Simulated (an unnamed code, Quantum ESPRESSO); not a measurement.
# The work function of V(100), 7 layers, level by level, part 2 of 6

How much energy does it take to lift an electron out of V(100), 7 layers, and how far do the settings matter?

Quantum ESPRESSO 7.5; plane-wave DFT, PBE, GBRV ultrasoft pseudopotentials; cross-check by the unnamed code with PAW datasets.

So far. Step 2 (Relaxing the ions): The relaxation lowers the energy by 41 meV an atom. On the free atoms the largest force ends at 0.016 eV/Å.

## (3) Ground state

One self-consistent run gives the Fermi level and the density from which pp.x builds the potential.

Contents of scf.in:

```
&control
  prefix = 'scf'
  outdir = './out'
  pseudo_dir = './pseudo'
  calculation = 'scf'
  tprnfor = .true.
/
&system
  ibrav = 0
  nat = 7
  ntyp = 1
  ecutwfc = 40
  ecutrho = 200
  occupations = 'smearing'
  smearing = 'mv'
  degauss = 0.02
/
&electrons
  conv_thr = 1e-07
  mixing_beta = 0.4
  electron_maxstep = 120
  mixing_mode = 'local-TF'
/
ATOMIC_SPECIES
  V   50.9415  v_pbe_v1.4.uspp.F.UPF
CELL_PARAMETERS angstrom
  3.02000000000000 0.00000000000000 0.00000000000000
  0.00000000000000 3.02000000000000 0.00000000000000
  0.00000000000000 0.00000000000000 25.06000000000000
ATOMIC_POSITIONS crystal
  V   0.000000000000 0.000000000000 0.328516785300
  V   0.500000000000 0.500000000000 0.379886841100
  V   0.000000000000 0.000000000000 0.439744612900
  V   0.500000000000 0.500000000000 0.500000000000
  V   0.000000000000 0.000000000000 0.560255387100
  V   0.500000000000 0.500000000000 0.620113158900
  V   0.000000000000 0.000000000000 0.671483214700
K_POINTS automatic
  8 8 1 0 0 0
```

Started as:

```
> OMP_NUM_THREADS=1 mpirun -n 4 pw.x -nk 4 -in scf.in > scf.out
```

The program printed:

```text
[banner, memory and clock lines left out]
Program PWSCF v.7.5 starts
[citation notice left out]

[...]
Message from routine setup:
[...]
bravais-lattice index     =            0
     lattice parameter (alat)  =       5.7070  a.u.
     unit-cell volume          =    1542.3806 (a.u.)^3
     number of atoms/cell      =            7
     number of atomic types    =            1
     number of electrons       =        91.00
     number of Kohn-Sham states=           55
     kinetic-energy cutoff     =      40.0000  Ry
     charge density cutoff     =     200.0000  Ry
     scf convergence threshold =      1.0E-07
     mixing beta               =       0.4000
     number of iterations used =            8  local-TF  mixing
     Exchange-correlation=  SLA  PW   PBX  PBC
                           (   1   4   3   4   0   0   0)

[...]
PseudoPot. # 1 for V  read from file:
     ./pseudo/v_pbe_v1.4.uspp.F.UPF
     Pseudo is Ultrasoft + core correction, Zval = 13.0
     Generated by new atomic code, or converted to UPF format
     Using radial grid of  853 points,  6 beta functions with:
                l(1) =   0
                l(2) =   0
                l(3) =   1
                l(4) =   1
                l(5) =   2
                l(6) =   2
     Q(r) pseudized with  8 coefficients,  rinner =    1.100   1.100   1.100
                                                       1.100   1.100

     atomic species   valence    mass     pseudopotential
     V                13.00    50.94150     V ( 1.00)

     16 Sym. Ops., with inversion, found

[...]
number of k points=    15  Marzari-Vanderbilt smearing, width (Ry)=  0.0200
[...]
Dense  grid:    73609 G-vectors     FFT dimensions: (  25,  25, 216)

     Smooth grid:    52835 G-vectors     FFT dimensions: (  24,  24, 192)

     Check: negative core charge=   -0.000004

     Initial potential from superposition of free atoms

     starting charge      90.9914, renormalised to      91.0000

     negative rho (up, down):  1.010E-02 0.000E+00
     Starting wfcs are   70 randomized atomic wfcs

     Self-consistent Calculation

     iteration #  1     ecut=    40.00 Ry     beta= 0.40
     Davidson diagonalization with overlap
     ethr =  1.00E-02,  avg # of iterations =  2.9

     negative rho (up, down):  1.134E-02 0.000E+00

     total energy              =   -1015.24912641 Ry
     estimated scf accuracy    <      10.05606027 Ry

     iteration #  2     ecut=    40.00 Ry     beta= 0.40
[...]
negative rho (up, down):  1.174E-02 0.000E+00

[...]
total energy              =   -1015.34165625 Ry
     estimated scf accuracy    <       1.37439762 Ry

     iteration #  3     ecut=    40.00 Ry     beta= 0.40
[...]
negative rho (up, down):  1.214E-02 0.000E+00

[...]
total energy              =   -1015.26603343 Ry
     estimated scf accuracy    <       0.74051879 Ry

     iteration #  4     ecut=    40.00 Ry     beta= 0.40
[...]
negative rho (up, down):  1.236E-02 0.000E+00

[...]
total energy              =   -1015.23284041 Ry
     estimated scf accuracy    <       1.27675420 Ry

     iteration #  5     ecut=    40.00 Ry     beta= 0.40
[...]
negative rho (up, down):  1.201E-02 0.000E+00

[...]
total energy              =   -1015.27849449 Ry
     estimated scf accuracy    <      11.81188494 Ry

     iteration #  6     ecut=    40.00 Ry     beta= 0.40
[...]
negative rho (up, down):  1.147E-02 0.000E+00

[...]
total energy              =   -1015.26416994 Ry
     estimated scf accuracy    <       1.18343423 Ry

[...]
iteration # 25     ecut=    40.00 Ry     beta= 0.40
[...]
negative rho (up, down):  1.227E-02 0.000E+00

[...]
total energy              =   -1015.31687677 Ry
     estimated scf accuracy    <       0.00000109 Ry

     iteration # 26     ecut=    40.00 Ry     beta= 0.40
[...]
negative rho (up, down):  1.226E-02 0.000E+00

[...]
total energy              =   -1015.31687672 Ry
     estimated scf accuracy    <       0.00000050 Ry

     iteration # 27     ecut=    40.00 Ry     beta= 0.40
[...]
negative rho (up, down):  1.226E-02 0.000E+00

[...]
total energy              =   -1015.31687679 Ry
     estimated scf accuracy    <       0.00000012 Ry

     iteration # 28     ecut=    40.00 Ry     beta= 0.40
[...]
negative rho (up, down):  1.225E-02 0.000E+00

[...]
End of self-consistent calculation

          k = 0.0000 0.0000 0.0000 (  6563 PWs)   bands (ev):

   -59.2534 -59.2533 -58.9320 -58.8537 -58.7259 -58.6470 -58.6350 -33.2136
   -33.2125 -33.0844 -33.0844 -33.0822 -33.0822 -32.8770 -32.8305 -32.8018
   -32.8018 -32.6558 -32.6558 -32.6456 -32.4611 -32.4611 -32.4592 -32.3390
   -32.3336 -32.3336 -32.2903 -32.2903  -1.4938  -0.6854   0.5632   1.7754
     1.8089   2.0027   2.0596   2.3591   2.5061   2.9677   4.1784   4.9028
     4.9213   5.0063   5.1125   5.1642   5.1642   5.2321   5.2321   5.2895
     5.2895   5.4571   5.4571   5.5151   5.7910   6.1355   6.1355

          k = 0.0000 0.1250 0.0000 (  6563 PWs)   bands (ev):

   -59.2469 -59.2467 -58.9211 -58.8487 -58.7276 -58.6526 -58.6428 -33.2347
   -33.2329 -33.1091 -33.1085 -33.0673 -33.0657 -32.8999 -32.8691 -32.7852
   -32.7588 -32.7400 -32.6506 -32.5453 -32.5389 -32.4679 -32.3933 -32.3753
   -32.3504 -32.3188 -32.3108 -32.3009  -1.1929  -0.4088   0.7831   1.8931
     1.9641   2.1650   2.1751   2.5246   2.5389   3.0972   4.0861   4.6252
     4.6612   4.6859   4.7500   4.9009   5.0349   5.0428   5.1870   5.3633
     5.4702   5.5406   5.5881   5.9008   6.1539   6.2188   6.2612

[...]
the Fermi energy is     4.8520 ev

!    total energy              =   -1015.31687677 Ry
     estimated scf accuracy    <       0.00000004 Ry
     smearing contrib. (-TS)   =       0.00192011 Ry
     internal energy E=F+TS    =   -1015.31879687 Ry

     The total energy is F=E-TS. E is the sum of the following terms:
     one-electron contribution =   -9225.75901816 Ry
     hartree contribution      =    4616.22113883 Ry
     xc contribution           =    -137.27837717 Ry
     ewald contribution        =    3731.49745963 Ry

     convergence has been achieved in  28 iterations

     negative rho (up, down):  1.225E-02 0.000E+00

     Forces acting on atoms (cartesian axes, Ry/au):

     atom    1 type  1   force =     0.00000000    0.00000000   -0.00059716
     atom    2 type  1   force =     0.00000000    0.00000000    0.00040848
     atom    3 type  1   force =     0.00000000    0.00000000    0.00314037
     atom    4 type  1   force =     0.00000000    0.00000000    0.00000000
     atom    5 type  1   force =     0.00000000    0.00000000   -0.00314037
     atom    6 type  1   force =     0.00000000    0.00000000   -0.00040848
     atom    7 type  1   force =     0.00000000    0.00000000    0.00059716

     Total force =     0.004557     Total SCF correction =     0.000630
     SCF correction compared to forces is large: reduce conv_thr to get better values

[...]
```

The run needed 28 iterations to bring the estimated error under 1e-07 Ry; the largest force on any atom, held or free, is 0.08 eV/Å.

## (4) Electrostatic potential

The vacuum level is read from the electrostatic potential (plot_num = 11), averaged over planes.

Contents of pot.in:

```
&inputpp
  prefix = 'scf'
  outdir = './out'
  filplot = 'pot.dat'
  plot_num = 11
/
```

Started as:

```
> OMP_NUM_THREADS=1 mpirun -n 4 pp.x -in pot.in > pot.out
```

The program printed:

```text
[banner, memory and clock lines left out]
Program POST-PROC v.7.5 starts

          URL

     ./out/scf.save/

     IMPORTANT: XC functional enforced from input :
     Exchange-correlation= PBE
                           (   1   4   3   4   0   0   0)
     Any further DFT definition will be discarded
     Please, verify this is what you really want

     Check: negative core charge=   -0.000004

     negative rho (up, down):  1.225E-02 0.000E+00

     Calling punch_plot, plot_num =  11
     Writing data to file  pot.dat
     Message from routine chdens:
     namelist plot not found or invalid, exiting
```

Numbers from this step:

* work function of the upper face: 3.705 eV
* slope of the potential above: 8.86e-4 eV/Å
* upper vacuum line continued to the top atoms, over the Fermi level: 3.700 eV
* work function of the lower face: 3.705 eV
* slope of the potential below: -6.19e-4 eV/Å
* lower vacuum line continued to the bottom atoms, over the Fermi level: 3.702 eV

The potential energy, planar mean oscillates, so the rows of the table below give means over windows of 1 Å about each position, cut where the curve ends. Its maxima inside the range that stand out by 2 % of the span (Å: eV): 8.9: -9.78, 10.2: -6.21, 11.8: -6.02, 13.2: -6.02, 14.9: -6.21, 16.1: -9.78. Its minima: 8.2: -14.6, 9.5: -14.4, 11.0: -14.1, 12.5: -14.0, 14.0: -14.1, 15.5: -14.4, 16.8: -14.6.

Electrostatic potential energy of an electron; zero at the Fermi level. The potential energy, planar mean by z; means over each step:

```
z (Å)  potential energy, planar mean (eV)
    0                                3.71
    1                                3.71
    2                                3.71
    3                                3.71
    4                                3.70
    5                                3.67
    6                                3.39
    7                                1.11
    8                               -10.6
    9                               -11.7
   10                               -9.51
   11                               -11.7
   12                               -9.02
   13                               -9.38
   14                               -11.7
   15                               -9.14
   16                               -11.8
   17                               -11.2
   18                               0.761
   19                                3.35
   20                                3.66
   21                                3.70
   22                                3.70
   23                                3.71
   24                                3.71
```

Electrostatic potential energy in the ca plane at fractional y = 0.000, with atoms of V within 0.2 Å of it. With pseudopotentials it is smooth inside the atoms' cores, unlike the true potential.

Ten even steps from '0' (-85 eV) to '9' (4 eV), each cell a mean:
```
99998511389974015899851048997301589999999999
99999865799987567999976579998756899999999999
99999988999999889999998899999988999999999999
99999999999999999999999999999999999999999999
99999999999999999999999999999999999999999999
99999877899998778999987789999877899999999999
99998632589985236899863258998523689999999999
99998400279973004899840037997200589999999999
```
Columns run along c (16.0 Å, from fractional 0.23 to 0.87 of the cell; values clipped at the 3rd and 97th percentile), rows up along a (3.0 Å). Atoms in or near the plane, at fractional coordinates: V at (0.33, 0.00), V at (0.44, 0.00), V at (0.56, 0.00), V at (0.67, 0.00).

The vacuum is flat to 0.9 meV/Å, so its level is well defined. Inside the slab the curve depends on the local part of the pseudopotentials; only the vacuum level has a meaning of its own.

## (5) Planar and running averages

A running mean over one period damps the atomic wiggles and leaves the mean of this pseudopotential's potential.

Contents of avg.in:

```
1
pot.dat
1.0
664
3
2.8534864482
```

Started as:

```
> OMP_NUM_THREADS=1 average.x < avg.in > avg.out
```

The program printed:

```text
[banner, memory and clock lines left out]
Program AVERAGE v.7.5 starts

          URL

     Reading header from file  pot.dat
     Reading data from file  pot.dat
     Output written to file avg.dat

[...]
```

Numbers from this step:

```
average.x's running mean inside the slab, on the run's own zero                  : -5.262 eV
mean potential by an exact Fourier window inside the slab, on the run's own zero : -5.269 eV
```

The potential energy (planar mean) oscillates, so the rows of the table below give means over windows of 1.47 Å about each position, cut where the curve ends. Its maxima inside the range that stand out by 2 % of the span (Å: eV): 8.9: -9.73, 10.3: -6.13, 11.8: -5.89, 13.3: -5.89, 14.8: -6.08, 16.2: -9.74. Its minima: 8.3: -14.6, 9.5: -14.4, 11.0: -14.1, 12.5: -14.0, 14.0: -14.1, 15.5: -14.4, 16.8: -14.6.

Electrostatic potential energy of an electron; zero at the Fermi level; window 1.5100 Å. Potential energy against z; means over each step:

```
z (Å)  planar mean (eV)  running mean (eV)
 0.73              3.71               3.71
 2.21              3.71               3.71
 3.68              3.70               3.70
 5.15              3.64               3.61
 6.62              2.33               1.64
 8.09             -9.86              -9.00
 9.55             -10.9              -11.1
11.03             -10.2              -10.1
12.50             -10.1              -9.99
13.97             -10.2              -10.1
15.44             -10.8              -11.0
16.91             -10.3              -9.45
18.38              2.11               1.33
19.85              3.63               3.60
21.32              3.70               3.70
22.79              3.71               3.71
24.26              3.71               3.71
```

Where the running mean is not flat inside, average.x's window, rounded to the grid, doesn't match the spacings there.

## (6) Valence density

plot_num = 0 writes the valence density.

Contents of rho.in:

```
&inputpp
  prefix = 'scf'
  outdir = './out'
  filplot = 'rho.dat'
  plot_num = 0
/
```

Started as:

```
> OMP_NUM_THREADS=1 mpirun -n 4 pp.x -in rho.in > rho.out
```

The program printed:

```text
[banner, memory and clock lines left out]
Program POST-PROC v.7.5 starts

          URL

     ./out/scf.save/

     IMPORTANT: XC functional enforced from input :
     Exchange-correlation= PBE
                           (   1   4   3   4   0   0   0)
     Any further DFT definition will be discarded
     Please, verify this is what you really want

     Check: negative core charge=   -0.000004

     negative rho (up, down):  1.225E-02 0.000E+00

     Calling punch_plot, plot_num =   0
     Writing data to file  rho.dat
     Message from routine chdens:
     namelist plot not found or invalid, exiting
```

Numbers from this step:

| Item | Value |
| --- | --- |
| electrons by integration | 91.00 e |

The valence density, planar mean oscillates, so the rows of the table below give means over windows of 0.5 Å about each position, cut where the curve ends. Its maxima inside the range that stand out by 2 % of the span (Å: e/Å³): 8.35: 1.41, 9.40: 1.43, 10.91: 1.40, 12.65: 1.39, 14.15: 1.40, 15.66: 1.43, 16.71: 1.41. Its minima: 8.82: 0.641, 10.33: 0.428, 11.72: 0.423, 13.34: 0.423, 14.73: 0.428, 16.24: 0.641.

Mean over planes. Table of valence density, planar mean by z; means over each step:

```
z (Å)  valence density, planar mean (e/Å³)
  4.0                               9.6e-5
  4.5                               2.8e-4
  5.0                               8.1e-4
  5.5                              0.00237
  6.0                              0.00681
  6.5                               0.0191
  7.0                               0.0548
  7.5                                0.264
  8.0                                 1.15
  8.5                                 1.17
  9.0                                0.844
  9.5                                 1.39
 10.0                                0.787
 10.5                                0.712
 11.0                                 1.36
 11.5                                0.773
 12.0                                0.698
 12.5                                 1.35
 13.0                                0.793
 13.5                                0.682
 14.0                                 1.35
 14.5                                0.809
 15.0                                0.693
 15.5                                 1.38
 16.0                                0.914
 16.5                                 1.08
 17.0                                 1.24
 17.5                                0.339
 18.0                               0.0622
 18.5                               0.0216
 19.0                              0.00779
 19.5                              0.00268
 20.0                               9.2e-4
 20.5                               3.2e-4
 21.0                               1.1e-4
```

Valence density in the ca plane at fractional y = 0.000, with atoms of V within 0.2 Å of it. It is the smooth field of the valence electrons, not physical close to the nuclei.

Ten steps, logarithmic in the rise over the least value, from '0' (-0.01 × 1e0 e/Å³) to '9' (9.56 × 1e0 e/Å³), each cell a mean:
```
00013699843348997322379984334899631000000000
00012467533235764322346753233576410000000000
00001233332223333222233332223333210000000000
00001122222222222222222222222222110000000000
00001123322222222222222222222332110000000000
00001355433234553222235543233455310000000000
00012589743347986322368974334798521000000000
00013799953359998322489985335999731000000000
```
Columns run along c (16.0 Å, from fractional 0.23 to 0.87 of the cell), rows up along a (3.0 Å). Atoms in or near the plane, at fractional coordinates: V at (0.33, 0.00), V at (0.44, 0.00), V at (0.56, 0.00), V at (0.67, 0.00).

The density integrates to 91.000 electrons, as the 91 of the input ask.

(Part 2 of 6 ends here.)

[Logs are printed without paths, hosts, clocks, repeated set-up lines and the standing remarks that a program may print on its own settings, such as how far it seeks lower states.]

[Hosts, paths, dates, database ids (printed as entryN), source tags and the programs' standing remarks are cut or masked in the printed files.]

[Maps of the electrostatic potential energy from the unnamed code leave out the sawtooth potential of an applied field or a dipole correction, so their vacuum need not be flat; planar profiles and work functions include it.]
